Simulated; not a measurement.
# RhCl3 (honeycomb trihalide sheet): Hubbard U and Hund's J by constrained RPA

How strongly is the local Coulomb interaction screened in RhCl3 (honeycomb trihalide sheet)?

Main program and level: unnamed code; non-magnetic PBE, then constrained RPA, plane waves, PAW.

## (1) Set-up

The cell holds 8 atoms: 2 Rh and 6 Cl. Cell: a = 6.075 Å, b = 6.075 Å, c = 29.523 Å, α = 90.0°, β = 90.0°, γ = 120.0°. Vacuum lies along c.

The structure was relaxed with PBE. The structure was generated from a model, not taken from a measurement. The runs that relaxed it are not among those shown. The program's search for lower electronic states was switched off, so nothing shows that the state found is the lowest. The default PAW set here is soft_2. Its files were made with PBE. The Coulomb interaction is cut off across the vacuum.

## (2) PBE bands and orbital weights

This step: DFT, PBE, plane waves, PAW.

File input.yaml:

```yaml
crystal:
  lattice:
    - [-2.47994698, 4.95989396, 2.47994698]
    - [4.95989396, -2.47994698, 2.47994698]
    - [17.04522747, 17.04522747, -17.04522747]
  atoms:
    - { symbol: Rh, position: [0.3333333333, 0.6666666667, 0.3194369174] }
    - { symbol: Rh, position: [0.6666666667, 0.3333333333, 0.3194369174] }
    - { symbol: Cl, position: [0.3542164416, 0.0, 0.3638115552] }
    - { symbol: Cl, position: [0.0, 0.3542164416, 0.3638115552] }
    - { symbol: Cl, position: [0.6457835584, 0.6457835584, 0.3638115552] }
    - { symbol: Cl, position: [0.6457835584, 0.0, 0.2750622797] }
    - { symbol: Cl, position: [0.0, 0.6457835584, 0.2750622797] }
    - { symbol: Cl, position: [0.3542164416, 0.3542164416, 0.2750622797] }
  periodic: [true, true, false]
kpoints:
  mp_grid: { grid: [6, 6, 1] }
  band_path:
    path:
      - [0.0, 0.0, 0.0]
      - [0.5, 0.0, 0.0]
      - [0.33333333, 0.33333333, 0.0]
      - [0.0, 0.0, 0.0]
    npoints: 10
hamiltonian:
  xc: pbe
scf:
  occupations: { method: gaussian, width: 0.08 }
  n_extra_bands: 24
  max_iter: 150
  lower_state_search: "off"
output:
  eigenvalues: true
  forces: true
  stress: true
  fatbands: true
  write_density: true
  write_potential: true
  elf: true
  volumetric_format: npy
```

Command:

```bash
dft run input.yaml --threads 8 --pin off --max-ram 14745MiB --backend cpu --events-out ev --progress --plain --runs-dir out
```

Numbers of over 12 decimals in the logs are rounded to 6 here.

The log of the run:

```text
scf.n_extra_bands = 24 over 38 filled bands (N_el = 76.0): the run solves 62 bands
Engine: dft, aarch64-unknown-linux-gnu
Pseudopotentials: kind: paw
Pseudopotential: Rh, paw, valence charge 17, recommended cutoff 420 eV (normal), Rh.paw
Pseudopotential: Cl, paw, valence charge 7, recommended cutoff 420 eV (normal), Cl.paw
Functional definition: PBE
  parameter kappa = 0.804
  parameter beta = 0.066725
  exchange = pbe_x(kappa = kappa, mu = beta*pi^2/3)
  correlation = pbe_c(beta = beta)
Crystal: 8 atoms, lattice volume = 943.474 Å³
Basis set: ecut = 420 eV, 18441 PW (Γ), exchange–correlation on 90×90×400 points (8 copies of the dense FFT grid, shifted against one another)
Bands: 62, of which v1, the nominal top of the filled ones, is band 38 counted from 1 (37 counted from 0)
Symmetry: 12 space group operations
Space group: P-31m (ITA 162), of the structure as read, at distance tolerance 9.8e-5 Å
k-points: 7 of 36
Non-local potential: Rh, projectors of the file, l = 0: 3, l = 1: 2, l = 2: 2, l = 3: 1
Non-local potential: Cl, projectors of the file, l = 0: 2, l = 1: 2, l = 2: 2
PAW form: soft (Blöchl's): semilocal exchange-correlation on the pseudo side does not see the compensation charge
PAW one-centre angular grid: Rh, 590 points (default); XC on 64 Gauss nodes
PAW one-centre angular grid: Cl, 110 points (default); XC on 64 Gauss nodes
Initial density: superposition of atomic densities (neutral atoms: chi_scale 0, normalization atom), corrected by the library's trained network
Initial wavefunctions: pseudopotential atomic-orbital guess
Functional: x = pbe(κ = 0.804, μ = 0.219515), c = pbe(β = 0.066725)
SCF iter   1: F=—  HF=-19287.903656 eV  |F-HF|=—  |Δ(HF+E_count)|=         —  Δρ=1.36e-3  dr2=2.47e-2  ethr=1.77e-3  ⟨swp⟩=12.0  Hψ=3201  notcnv=0  defer=68
preconditioner: auto → Resta (q_TF=auto, 1.793 Å⁻¹)  ε∞=1.6  [insulator: Δε(μ)=1.645 eV  Ē_g=12.610 eV  σ=0.080 eV  W_gap=1.00  n_scr=94 (ndim 8)  ℏωp=9.4 eV  f_vac=0.787  D(μ)=0.00/eV (n_scr^D=0)  ε∞_Penn≈1.6  vacuum switching on, ρ_ref=1.2e-2 e/Å³]
SCF iter   2: F=—  HF=-19287.905342 eV  |F-HF|=—  |Δ(HF+E_count)|=   1.69e-3  Δρ=1.47e-3  dr2=2.91e-2  ethr=3.25e-5  ⟨swp⟩=3.9  Hψ=950  notcnv=0  defer=121
SCF iter   3: F=—  HF=-19287.901293 eV  |F-HF|=—  |Δ(HF+E_count)|=   4.05e-3  Δρ=3.64e-4  dr2=1.87e-3  ethr=3.25e-5  ⟨swp⟩=2.0  Hψ=490  notcnv=0  defer=121
SCF iter   4: F=—  HF=-19287.901687 eV  |F-HF|=—  |Δ(HF+E_count)|=   3.94e-4  Δρ=7.34e-5  dr2=5.05e-5  ethr=2.46e-6  ⟨swp⟩=2.9  Hψ=636  notcnv=0  defer=121
SCF iter   5: F=—  HF=-19287.901679 eV  |F-HF|=—  |Δ(HF+E_count)|=   8.03e-6  Δρ=2.22e-5  dr2=3.35e-6  ethr=6.65e-8  ⟨swp⟩=2.4  Hψ=615  notcnv=0  defer=121
SCF iter   6: F=—  HF=-19287.901682 eV  |F-HF|=—  |Δ(HF+E_count)|=   2.51e-6  Δρ=6.32e-6  dr2=3.25e-7  ethr=4.40e-9  ⟨swp⟩=2.9  Hψ=637  notcnv=0  defer=121
iter 7 met the thresholds in force, and the SCF goes on: an eigenvalue changes by 15.15 meV, over its tolerance of 10.00 meV (output.eigenvalues, Limitations)
SCF iter   7: F=-19287.901683 eV  HF=-19287.901683 eV  |F-HF|=1.24e-7  |Δ(HF+E_count)|=   5.41e-7  Δρ=1.50e-6  dr2=1.91e-8  ethr=1.32e-10  ⟨swp⟩=37.0  Hψ=5765  notcnv=0
SCF iter   8: F=-19287.901683 eV  HF=-19287.901683 eV  |F-HF|=9.38e-9  |Δ(HF+E_count)|=   1.26e-7  Δρ=3.32e-7  dr2=9.25e-10  ethr=2.51e-11  ⟨swp⟩=16.4  Hψ=3489  notcnv=0
SCF 1 converged in 8 iterations: F = -19287.901683 eV  dr2 = 9.25e-10
  greatest PAW one-centre occupation: 1.000 electrons in one spin orbital (limit 2), on the Rh atom at site 1 (counted from 0), in its partial waves of l = 0
NSCF: frozen V_eff on 31 k-points
SCF converged after 8 iterations
an eigenvalue changed by more than its tolerance at an iteration that met the thresholds in force, so the SCF went on 1 time: the last check found none over its tolerance
Free energy (F): -19287.901683 eV
Harris-Foulkes:  -19287.901683 eV  (|F-HF|=9.38e-9)
Internal energy: -19287.901683 eV  (E = F + TS)
E sigma→0 (E₀):  -19287.901683 eV
Fermi energy:    -5.746283 eV
--- Per-component energies (eV) ---
  E_band       = -1672.930352
  E_kinetic    = 2107.364815
  E_local      = -107423.460025  (includes V_loc(G=0)·N_el)
  E_nonlocal   = 881.837923
  E_hartree    = 52283.852935
  E_xc         = -1081.372520
  E_vxc        = -1282.399866  (∫ρ·V_xc dr)
  E_paw        = -11129.870670  (= ΣΔE_a)
  E_vpaw       = -523.985215  (= ΣTr[D̂ρ^β])
  E_aug_tail   = 0.002275  (compensation charges beyond the density's cutoff)
  E_ewald      = 45073.743585
  E_smearing   = -0.000000  (= −TS)
  E_closure    = -0.000000  (closes the sum)
  Σ components = -19287.901683   (vs F -19287.901683, Δ=0.00e0)
--- Forces (eV/Å), atoms counted from 1 ---
  atom   1  Rh     0.00000000     0.00000000     0.00000000
  atom   2  Rh     0.00000000    -0.00000000    -0.00000000
  atom   3  Cl    -0.00239704    -0.00412033     0.00239704
  atom   4  Cl    -0.00412033    -0.00239704     0.00239704
  atom   5  Cl    -0.00239704    -0.00239704     0.00412033
  atom   6  Cl     0.00239704     0.00412033    -0.00239704
  atom   7  Cl     0.00412033     0.00239704    -0.00239704
  atom   8  Cl     0.00239704     0.00239704    -0.00412033
  max |Σ_I F_I| component: 2.60e-18 eV/Å
--- 2D stress c σ (N/m, compression-positive) ---
       -0.007933       0.003967      -0.003967
        0.003967      -0.007933      -0.003967
       -0.003967      -0.003967      -0.007933
  P = ½ c Tr σ = -0.0119 N/m
--- Band table (eV; the first three rows and the last of 7) ---
  k-point 0: bands = [... 34 lower, -7.2049, -6.9624, -6.7923, -6.7923, -4.8707, -4.8707, -4.5453, -4.5453, ... 20 higher]
  k-point 1: bands = [... 34 lower, -7.1356, -6.8935, -6.7963, -6.7431, -4.8683, -4.8438, -4.6782, -4.5743, ... 20 higher]
  k-point 2: bands = [... 34 lower, -7.1670, -6.8427, -6.7741, -6.6191, -4.8625, -4.8448, -4.7568, -4.6616, ... 20 higher]
  k-point 6: bands = [... 34 lower, -7.0404, -6.8501, -6.7585, -6.7585, -4.9201, -4.7931, -4.7931, -4.5347, ... 20 higher]
  ° read free of the cell's end (the report's vacuum.weakly_bound_levels)
```

It took 20 s on 8 threads of Arm Neoverse V2, shared host; peak memory 2.7 GiB; 2.7 min of CPU time.

In the SCF lines HF is the Harris–Foulkes energy and dr2 the Hartree energy of the density residual, in eV; the loop may stop once dr2 is under the threshold and the program's other checks hold. Hψ counts applications of the Hamiltonian.

Numbers from this step:

| Quantity | Value |
| --- | --- |
| filled bands | 38 |
| gap | 1.644 eV |
| valence top at | M |
| conduction bottom at | M |
| least direct gap | 1.644 eV |

The gap is direct, at (0.500, 0.000, 0.000).

The electronic bands at the labelled points (eV, zero at the Fermi level):

| point | band 35 | band 36 | band 37 | band 38 | band 39 | band 40 | band 41 | band 42 |
| --- | --- | --- | --- | --- | --- | --- | --- | --- |
| Γ | -1.46 | -1.22 | -1.05 | -1.05 | 0.88 | 0.88 | 1.20 | 1.20 |
| halfway | -1.39 | -1.10 | -1.05 | -0.93 | 0.89 | 0.93 | 0.97 | 1.13 |
| M | -1.44 | -1.11 | -1.00 | -0.82 | 0.82 | 0.96 | 0.99 | 1.06 |
| halfway | -1.37 | -1.10 | -1.02 | -0.89 | 0.83 | 0.95 | 0.96 | 1.15 |
| K | -1.29 | -1.10 | -1.01 | -1.01 | 0.83 | 0.95 | 0.95 | 1.21 |
| halfway | -1.37 | -1.10 | -1.01 | -0.95 | 0.88 | 0.92 | 0.96 | 1.14 |
| Γ | -1.46 | -1.22 | -1.05 | -1.05 | 0.88 | 0.88 | 1.20 | 1.20 |

Of the projections kept (Rh 4d, Cl 3p), the largest for each band there; the rest of the weight can lie on other orbitals:

| point | band 35 | band 36 | band 37 | band 38 | band 39 | band 40 | band 41 | band 42 |
| --- | --- | --- | --- | --- | --- | --- | --- | --- |
| Γ | Rh 4d 0.63 | Rh 4d 0.65 | Rh 4d 0.62 | Rh 4d 0.62 | Rh 4d 0.52 | Rh 4d 0.52 | Cl 3p 0.51 | Cl 3p 0.51 |
| M | Rh 4d 0.60 | Rh 4d 0.68 | Rh 4d 0.64 | Rh 4d 0.53 | Rh 4d 0.53 | Rh 4d 0.53 | Cl 3p 0.49 | Rh 4d 0.49 |
| K | Rh 4d 0.50 | Rh 4d 0.61 | Rh 4d 0.64 | Rh 4d 0.64 | Rh 4d 0.54 | Rh 4d 0.51 | Rh 4d 0.51 | Cl 3p 0.52 |
| Γ | Rh 4d 0.63 | Rh 4d 0.65 | Rh 4d 0.62 | Rh 4d 0.62 | Rh 4d 0.52 | Rh 4d 0.52 | Cl 3p 0.51 | Cl 3p 0.51 |

Electrostatic potential energy in the ca plane at fractional y = 0.333, with atoms of Rh and Cl within 0.2 Å of it. With pseudopotentials it is smooth inside the atoms' cores, unlike the true potential.

Ten even steps from '0' (-51 eV) to '9' (0 eV), each cell a mean:
```
99999999999999999999999997100289999999999999
99999999999999999999999988523699999999999999
99999999999999999999998767778999999999999999
99999999999999999999985101689999999999999999
99999999999999999999971000389999999999999999
99999999999999999999971000389999999999999999
99999999999999999999984001689999999999999999
99999999999999999998877556899999999999999999
99999999999999999985346889999999999999999999
99999999999999999971003899999999999999999999
99999999999999999960003899999999999999999999
99999999999999999973115899999999999999999999
99999999999999999997678999999999999999999999
99999999999999999999999999877899999999999999
99999999999999999999999998412589999999999999
99999999999999999999999997100289999999999999
```
Columns run along c (16.0 Å, from fractional 0.03 to 0.57 of the cell; values clipped at the 3rd and 97th percentile), rows up along a (6.1 Å). Atoms in or near the plane, at fractional coordinates: Rh at (0.32, 0.67), Cl at (0.36, 0.00), Cl at (0.28, 0.35).

Valence density in the ca plane at fractional y = 0.333, with atoms of Rh and Cl within 0.2 Å of it. It is the smooth field of the valence electrons, not physical close to the nuclei.

Ten steps, logarithmic in the rise over the least value, from '0' (0 e/Å³) to '9' (13 e/Å³), each cell a mean:
```
00000000000000000000000124555531000000000000
00000000000000000000011123555421000000000000
00000000000000000000112443333210000000000000
00000000000000000000125786421100000000000000
00000000000000000000137998521000000000000000
00000000000000000000137998621000000000000000
00000000000000000001235787421000000000000000
00000000000000000012333454211000000000000000
00000000000000000134554322110000000000000000
00000000000000000245555311000000000000000000
00000000000000000245455310000000000000000000
00000000000000000135554210000000000000000000
00000000000000000023443211111100000000000000
00000000000000000001221112333210000000000000
00000000000000000000000013555421000000000000
00000000000000000000000024544531000000000000
```
Columns run along c (16.0 Å, from fractional 0.03 to 0.57 of the cell), rows up along a (6.1 Å). Atoms in or near the plane, at fractional coordinates: Rh at (0.32, 0.67), Cl at (0.36, 0.00), Cl at (0.28, 0.35).

## (3) Constrained RPA: Rh eg, bands c1 to c4, 6×6×1 mesh, medium accuracy

Constrained RPA screens the interaction with every transition except those inside the target bands, which a later many-body model would treat itself.

This step: constrained RPA on PBE, plane waves, PAW.

input.yaml, the sections that differ from step 2:

```yaml
kpoints:
  mp_grid: { grid: [6, 6, 1] }
output:
  crpa:
    kmesh: [6, 6, 1]
    target_bands: [c1, c4]
    projections: [{ species: Rh, l: d, shell: 4, orbitals: [dz2, dx2-y2] }]
  local_orbitals:
    kmesh: [12, 12, 1]
    orbitals: [{ species: Rh, l: d, shell: 4, orbitals: [dz2, dx2-y2] }]
    window: { bands: [c1, c4] }
    seedname: lo
# crystal, hamiltonian, scf: as in step 2
```

The log of the run:

```text
[...]
Crystal: 8 atoms, lattice volume = 943.474 Å³
Basis set: ecut = 420 eV, 18441 PW (Γ)
Bands: 62, of which v1, the nominal top of the filled ones, is band 38 counted from 1 (37 counted from 0)
Symmetry: 12 space group operations
[...]
k-points: 7 of 36
[...]
SCF iter   1: F=—  HF=-19287.903682 eV  |F-HF|=—  |Δ(HF+E_count)|=         —  Δρ=1.36e-3  dr2=2.47e-2  ethr=1.77e-3  ⟨swp⟩=12.0  Hψ=3201  notcnv=0  defer=68
[...]
SCF iter   7: F=-19287.901703 eV  HF=-19287.901703 eV  |F-HF|=7.15e-8  |Δ(HF+E_count)|=   4.81e-7  Δρ=1.51e-6  dr2=1.94e-8  ethr=1.32e-10  ⟨swp⟩=29.3  Hψ=3608  notcnv=0
SCF 1 converged in 7 iterations: F = -19287.901703 eV  dr2 = 1.94e-8
[...]
NSCF: frozen V_eff on 22 k-points
[...]
cRPA screening: q 1/36
cRPA screening: q 2/36
cRPA screening: q 6/36 (q-point 3)
cRPA screening: q 10/36 (q-point 4)
cRPA screening: q 12/36 (q-point 8)
cRPA screening: q 14/36 (q-point 9)
cRPA screening: q 18/36 (q-point 10)
cRPA screening: q 22/36 (q-point 11)
cRPA screening: q 26/36 (q-point 12)
cRPA screening: q 28/36 (q-point 15)
cRPA screening: q 30/36 (q-point 16)
cRPA screening: q 34/36 (q-point 17)
cRPA screening: q 36/36 (q-point 22)
SCF converged after 7 iterations
Free energy (F): -19287.901703 eV
[...]
Internal energy: -19287.901703 eV  (E = F + TS)
E sigma→0 (E₀):  -19287.901703 eV
Fermi energy:    -5.746272 eV
[...]
--- Band table (eV; the first three rows and the last of 7) ---
  k-point 0: bands = [... 34 lower, -7.2049, -6.9624, -6.7923, -6.7923, -4.8707, -4.8707, -4.5453, -4.5453, ... 20 higher]
  k-point 1: bands = [... 34 lower, -7.1356, -6.8934, -6.7963, -6.7431, -4.8683, -4.8438, -4.6782, -4.5743, ... 20 higher]
  k-point 2: bands = [... 34 lower, -7.1670, -6.8427, -6.7741, -6.6191, -4.8624, -4.8448, -4.7567, -4.6616, ... 20 higher]
  k-point 6: bands = [... 34 lower, -7.0404, -6.8501, -6.7585, -6.7585, -4.9201, -4.7931, -4.7931, -4.5347, ... 20 higher]
  ° read free of the cell's end (the report's vacuum.weakly_bound_levels)
--- cRPA (band scheme, projected local orbitals): target bands 39..42 (1-based), 4 Wannier function(s), 6×6×1 mesh, 84 bands' worth read of 89 solved, ecut_chi 136.0 eV, v(q+G=0) probe_charge, pair densities all_electron ---
  χ-basis size per q: N_G = 3363..3424
  window electrons = 0.0000, filled by tetrahedron_uncorrected; constrained ε̄⁻¹(q = 0, 0) head = 0.704288; min gauge Gram eig = 0.4467
  Kanamori averages over each shell's own Wannier functions (sites counted from 0, functions from 1):
  Each shell's averages of U are screened by what lies outside the whole window alone: parameters of one model of all the shells.
    Site 0, 4D, 2 of 5 d orbitals (Wannier functions 1, 2; wannier90's mr 1, 4):
      screened: U = 3.0240 eV, U' = 2.4728 eV, J = 0.2756 eV
      screened, to within: U = 7.8e-3 eV, U' = 7.8e-3 eV, J = 3.4e-4 eV
      bare: V = 9.7536 eV, V' = 8.7941 eV, J = 0.4798 eV
    Site 1, 4D, 2 of 5 d orbitals (Wannier functions 3, 4; wannier90's mr 1, 4):
      screened: U = 3.0240 eV, U' = 2.4728 eV, J = 0.2756 eV
      screened, to within: U = 7.8e-3 eV, U' = 7.8e-3 eV, J = 3.4e-4 eV
      bare: V = 9.7536 eV, V' = 8.7941 eV, J = 0.4798 eV
  Hermiticity witness max|P − P†| over intra, direct and exchange elements: 7.99e-15 eV (screened), 4.45e-16 eV (bare)
  Reality witness max|Im| over intra, direct and exchange elements: 9.06e-17 eV (screened), 2.25e-16 eV (bare)
```

The job ended after 10 min (8 threads; peak memory 8.1 GiB; 80 min of CPU time).

This step gave:

```
U                                                 : 3.024 eV
U prime (inter-orbital)                           : 2.473 eV
J                                                 : 0.2756 eV
bare V                                            : 9.754 eV
bare J                                            : 0.4798 eV
stated bound on U                                 : 0.007718 eV
U over bare V                                     : 0.3100
electrons in the window                           : 0
head of the constrained inverse dielectric matrix : 0.7043
least eigenvalue of the projection's overlap      : 0.4467
target functions                                  : 4
bands in the sums                                 : 84
r.m.s. miss of the model bands                    : 3.17e-6 eV
width of the target bands                         : 0.3888 eV
weight of the projected orbitals in the window    : 0.5036
```

On the Rh eg shell, screening brings the on-site interaction from 9.8 eV down to U = 3.02 eV.

Kanamori averages over each shell's functions. Crpa shells, by row:

| site | element | shell | orbitals | U (eV) | U' (eV) | J (eV) | bare V (eV) | bare V' (eV) | bare J (eV) | bound on U (eV) |
| --- | --- | --- | --- | --- | --- | --- | --- | --- | --- | --- |
| 1 | Rh | 4D | 2 | 3.024 | 2.473 | 0.2756 | 9.754 | 8.794 | 0.4798 | 0.007718 |
| 2 | Rh | 4D | 2 | 3.024 | 2.473 | 0.2756 | 9.754 | 8.794 | 0.4798 | 0.007718 |

Density-density elements U_iijj, eV. U matrix, by row:

| orbital | Rh1 dz2 | Rh1 dx2-y2 | Rh2 dz2 | Rh2 dx2-y2 |
| --- | --- | --- | --- | --- |
| Rh1 dz2 | 3.024 | 2.473 | 1.59 | 1.69 |
| Rh1 dx2-y2 | 2.473 | 3.024 | 1.69 | 1.84 |
| Rh2 dz2 | 1.59 | 1.69 | 3.024 | 2.473 |
| Rh2 dx2-y2 | 1.69 | 1.84 | 2.473 | 3.024 |

Exchange elements U_ijji, eV. J matrix, by row:

| orbital | Rh1 dz2 | Rh1 dx2-y2 | Rh2 dz2 | Rh2 dx2-y2 |
| --- | --- | --- | --- | --- |
| Rh1 dz2 | - | 0.276 | 0.011 | 0.011 |
| Rh1 dx2-y2 | 0.276 | - | 0.011 | 0.027 |
| Rh2 dz2 | 0.011 | 0.011 | - | 0.276 |
| Rh2 dx2-y2 | 0.011 | 0.027 | 0.276 | - |

Projected local orbitals of the target window. Electronic bands along the path, in eV, zero at the Fermi level; # counts the bands kept:

| point | #1 | #2 | #3 | #4 |
| --- | --- | --- | --- | --- |
| Γ | 0.88 | 0.88 | 1.20 | 1.20 |
| halfway | 0.89 | 0.93 | 0.97 | 1.13 |
| M | 0.82 | 0.96 | 0.99 | 1.06 |
| halfway | 0.83 | 0.95 | 0.96 | 1.15 |
| K | 0.83 | 0.95 | 0.95 | 1.21 |
| halfway | 0.88 | 0.92 | 0.96 | 1.14 |
| Γ | 0.88 | 0.88 | 1.20 | 1.20 |

The same for Kohn-Sham, solved directly:

| point | #1 | #2 | #3 | #4 |
| --- | --- | --- | --- | --- |
| Γ | 0.88 | 0.88 | 1.20 | 1.20 |
| M | 0.82 | 0.96 | 0.99 | 1.06 |
| K | 0.83 | 0.95 | 0.95 | 1.21 |
| Γ | 0.88 | 0.88 | 1.20 | 1.20 |

The first set of electronic bands as a text plot (rows in eV):

```
    1.2 |***                          *******                ****
    1.2 | ****                       *                     *****
    1.2 |     **                    *        **          **
    1.2 |       **                 *                  ***
    1.1 |   **    **                           *******
    1.1 |                         *                        **
    1.1 |           **          **
    1.1 |     **               *
    1.1 |             **      *
    1.1 |                 ****                           **
    1.0 |               **
    1.0 |       **      **
    1.0 |                 **
    1.0 |             **    **                 ***
    1.0 |           **        **             **   **  ***
    1.0 |         **        *****************       **
    0.9 |                 **       ******  **
    0.9 |         **    **                   **     *****
    0.9 |       **  ****                       ***       **
    0.9 |     **    **                            **       **
    0.9 |***********  **                          ***************
    0.9 |
    0.8 |               **                     ***
    0.8 |                 *********************
         Γ                   M           K                      Γ
```

Onsite levels, by row:

| orbital | level less Fermi level (eV) |
| --- | --- |
| Rh1 dz2 | 0.9778 |
| Rh1 dx2-y2 | 0.9778 |
| Rh2 dz2 | 0.9778 |
| Rh2 dx2-y2 | 0.9778 |

Largest distinct elements between sites. Hoppings, by row:

| from | to | cell | distance (Å) | t (eV) |
| --- | --- | --- | --- | --- |
| Rh1 dx2-y2 | Rh2 dx2-y2 | -1 1 0 | 7.014 | 0.0595 |
| Rh2 dx2-y2 | Rh1 dx2-y2 | 0 0 0 | 3.507 | 0.0589 |
| Rh2 dz2 | Rh1 dz2 | 1 0 0 | 3.507 | 0.0426 |
| Rh1 dz2 | Rh2 dz2 | 1 1 0 | 7.014 | 0.0426 |
| Rh2 dz2 | Rh1 dx2-y2 | -1 -1 0 | 7.014 | 0.0294 |
| Rh2 dx2-y2 | Rh1 dz2 | 0 -1 0 | 3.507 | -0.0282 |
| Rh2 dz2 | Rh2 dz2 | -1 -1 0 | 6.075 | 0.015 |
| Rh1 dx2-y2 | Rh1 dx2-y2 | 0 -1 0 | 6.075 | 0.0104 |
| Rh1 dx2-y2 | Rh2 dx2-y2 | -1 0 0 | 3.507 | 0.01 |
| Rh1 dx2-y2 | Rh1 dx2-y2 | -1 1 0 | 10.52 | 0.0092 |
| Rh2 dx2-y2 | Rh1 dx2-y2 | 1 1 0 | 7.014 | 0.0087 |
| Rh1 dz2 | Rh2 dz2 | -1 1 0 | 7.014 | -0.0083 |

[end of part 1 of 2]

[Paths, hosts, dates, memory and timing lines, banners, echoed tables and standing remarks are left out of the program output.]

[Logs are printed without paths, hosts, clocks, repeated set-up lines and the standing remarks that a program may print on its own settings, such as how far it seeks lower states.]

[Runs of the session that timed out or met a known fault of the program may be left out.]

[Hosts, paths, dates, database ids (printed as entryN), source tags and the programs' standing remarks are cut or masked in the printed files.]
